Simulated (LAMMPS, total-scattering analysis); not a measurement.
# Volume, density and mixing energy of an Au₄₀Cu₆₀ melt at 1560 K from three neighbouring compositions

## Problem

Gold–copper alloys are cast and used as brazing fillers, and the density and heat of mixing of their melts are wanted at many compositions. If simple mixing laws hold, a few compositions suffice and the rest follow by interpolation.

Three melts at 1560 K have been simulated by classical molecular dynamics with a fitted embedded-atom (EAM) potential. Their volumes and potential energies are given below, with the composition and mean atomic mass of a fourth melt, Au₄₀Cu₆₀. The pure metals are not among the data.

| quantity | symbol | value | unit | origin |
| --- | --- | --- | --- | --- |
| atom fraction of Cu in Au₂₀Cu₈₀ | x_1 | 0.8 | – | from the composition of the cell |
| volume an atom of member 1 | V_1 | 14.68 | Å³ | computed [1] |
| mean potential energy an atom of member 1 | U_1 | −3.3080 | eV | computed [1] |
| atom fraction of Cu in Au₈₀Cu₂₀ | x_2 | 0.2 | – | from the composition of the cell |
| volume an atom of member 2 | V_2 | 17.94 | Å³ | computed [1] |
| mean potential energy an atom of member 2 | U_2 | −3.5392 | eV | computed [1] |
| atom fraction of Cu in Au₉₀Cu₁₀ | x_3 | 0.1 | – | from the composition of the cell |
| volume an atom of member 3 | V_3 | 18.48 | Å³ | computed [1] |
| mean potential energy an atom of member 3 | U_3 | −3.5580 | eV | computed [1] |
| atom fraction of Cu in the fourth member | x | 0.6 | – | from the composition of the cell |
| mean atomic mass of the fourth member | M̄ | 116.9 | u | tabulated atomic masses |

[1] Computed: LAMMPS, classical molecular dynamics, EAM universal-3 functions (Foiles and co-workers, 1986).

(a) Derive the composition dependence of volume and energy for additive volumes and a regular solution, and show how three points fix the curve without the pure metals.

(b) Predict the volume an atom of Au₄₀Cu₆₀, and decide whether the data call for a curved law. Find the density.

(c) Find the interaction parameter Ω and the energy of Au₄₀Cu₆₀. Does the interaction favour mixing or demixing?

## Solution

### From neighbour pairs to a parabola

Let x be the atom fraction of Cu; that of Au is 1 − x. If each atom of a kind occupies a fixed volume whatever its surroundings, the volume an atom is a straight line in x:

V(x) = (1 − x) v_Au + x v_Cu

For the energy, suppose that each atom has z neighbours, that the energy is a sum over neighbour pairs, that the pair energies ε do not depend on composition, and that the atoms are placed at random. There are z/2 pairs an atom, and the probabilities of the three kinds of pair give

U(x) = (z/2) [(1 − x)² ε_AuAu + x² ε_CuCu + 2x(1 − x) ε_AuCu]

Substituting (1 − x)² = (1 − x) − x(1 − x) and x² = x − x(1 − x) separates a linear part from the rest:

U(x) = (1 − x) zε_AuAu/2 + x zε_CuCu/2 + Ωx(1 − x)

Ω = z [ε_AuCu − (ε_AuAu + ε_CuCu)/2]

This is the regular solution. Its second derivative is −2Ω, and the coefficient of x² is −Ω. The EAM energy is not a pure pair sum, so Ω serves here as an effective parameter.

### Three points fix the curve

Write either quantity as y = a + bx + cx². The slopes between successive data points are

(y₂ − y₁)/(x₂ − x₁) = b + c(x₁ + x₂)

(y₃ − y₂)/(x₃ − x₂) = b + c(x₂ + x₃)

Subtracting the first from the second leaves c(x₃ − x₁), hence

c = [(y₃ − y₂)/(x₃ − x₂) − (y₂ − y₁)/(x₂ − x₁)] / (x₃ − x₁)

The difference between the parabola and the straight line through points 1 and 3 is a quadratic that vanishes at x₁ and x₃ and has leading coefficient c. Therefore

y(x) = y₁ + (y₃ − y₁)(x − x₁)/(x₃ − x₁) + c(x − x₁)(x − x₃)

For the energy, c_U = −Ω.

### Volume and density

The straight line through the outer members gives

V_lin = 14.68 + (18.48 − 14.68) × (0.6 − 0.8)/(0.1 − 0.8) = 15.77 Å³

The curvature is

c_V = [(18.48 − 17.94)/(0.1 − 0.2) − (17.94 − 14.68)/(0.2 − 0.8)] / (0.1 − 0.8) = −0.0476 Å³

and the parabola gives

V_par = 15.77 + (−0.0476) × (0.6 − 0.8) × (0.6 − 0.1) = 15.77 Å³

The correction is below the last digit. Rounding V₂ by half a unit in its last place would alone shift c_V by about 0.08 Å³, so even the sign of the curvature is undetermined. The data call for nothing beyond additive volumes.

Density is mean mass over volume. As a ratio of two linear functions of x it is not itself linear, so the volume must be interpolated first. With 1 u = 1.66054×10⁻²⁴ g and 1 Å³ = 10⁻²⁴ cm³,

ρ = 116.9 × 1.66054/15.77 = 12.31 g/cm³

### Energy and interaction

The straight line gives

U_lin = −3.3080 + (−3.5580 + 3.3080) × (0.6 − 0.8)/(0.1 − 0.8) = −3.3794 eV

The curvature is

c_U = [(−3.5580 + 3.5392)/(0.1 − 0.2) − (−3.5392 + 3.3080)/(0.2 − 0.8)] / (0.1 − 0.8) = 0.282 eV

so Ω = −0.282 eV. The departure from the straight line is

ΔU = 0.282 × (0.6 − 0.8) × (0.6 − 0.1) = −0.0282 eV = −28.2 meV an atom

and the predicted energy of the fourth melt is

U = U_lin + ΔU ≈ −3.4 eV an atom, which is 28.2 meV below the straight-line value of −3.3794 eV.

ΔU refers to mixing the two outer melts. For mixing the pure metals the factor multiplying Ω would be x(1 − x) = 0.24 instead of 0.10.

### Mixing or demixing

The energy curve sags below its chord, so mixing releases heat. The kinetic energy an atom is the same in all members at one temperature, and with additive volumes there is no pressure–volume term.

The ideal entropy of mixing adds kT[x ln x + (1 − x) ln(1 − x)] to the free energy. The second derivative of the free energy is then kT/[x(1 − x)] − 2Ω, which is positive at every composition when Ω is negative. The melt does not demix. The preference for unlike neighbours agrees with the ordered compounds that solid gold–copper forms on cooling.

### Comparison with the simulated fourth melt

| quantity | estimate | reference | unit | estimate less reference |
| --- | --- | --- | --- | --- |
| volume, straight line | 15.77 | 15.77 (a) | Å³ | 0 (+0.0 %) |
| volume, parabola | 15.77 | 15.77 (a) | Å³ | 0 (+0.0 %) |
| density | 12.31 | 12.31 (a) | g/cm³ | 0 (+0.0 %) |
| energy over the straight line | −28.2 | −30.9 (a) | meV/atom | +2.7 |

(a) Full calculation, as in [1].

The reference is a simulation of Au₄₀Cu₆₀ with the same potential. The comparison therefore tests the mixing laws within that potential, not the potential against real melts. The potential was fitted, among other things, to heats of solution of binary alloys, so the sign of Ω is largely built in.

The volumes agree, though single samples of some hundreds of atoms scatter too much for the match to be read as an accuracy of 0.01 Å³. The density repeats this test, since the mass is the same on both sides. The predicted energy lies 2.7 meV above the reference, within the few meV of noise in short runs of this size.

### Where random mixing fails

Turning one Au–Au and one Cu–Cu pair into two Au–Cu pairs changes the energy by 2Ω/z. With about 13 neighbours, the average in the simulated melt, this is roughly −0.04 eV, against kT of about 0.13 eV. Random placement is therefore a fair approximation here, though some preference for unlike neighbours must remain. The approximation worsens on cooling and fails in the ordered solids.

### The input that limits the accuracy

The weakest input is U₂, because member 2 lies close in composition to member 3. Differentiating the formula for c gives

∂Ω/∂U₂ = 1/[(x₃ − x₂)(x₂ − x₁)] = 1/0.06 ≈ 17

An error of 1 meV in U₂ thus moves Ω by about 17 meV and ΔU by about 1.7 meV; U₃ matters nearly as much. With a few meV of noise, Ω is uncertain by at least 0.05 eV and is best quoted as about −0.3 eV, roughly twice kT in size. A middle member halfway between the outer two would halve the sensitivity to its energy.

Wall times in the study that this comes from, which may hold more runs than are used here (LAMMPS, 600 atoms), all on 1 thread of Arm Neoverse V2, shared host:

| run | formula | wall time |
| --- | --- | --- |
| dynamics of 14292 steps in all | Cu4Au | 9.8 s |
| dynamics of 14282 steps in all | Cu3Au2 | 9.2 s |
| dynamics of 14276 steps in all | CuAu4 | 8.2 s |
| dynamics of 14265 steps in all | CuAu9 | 7.9 s |
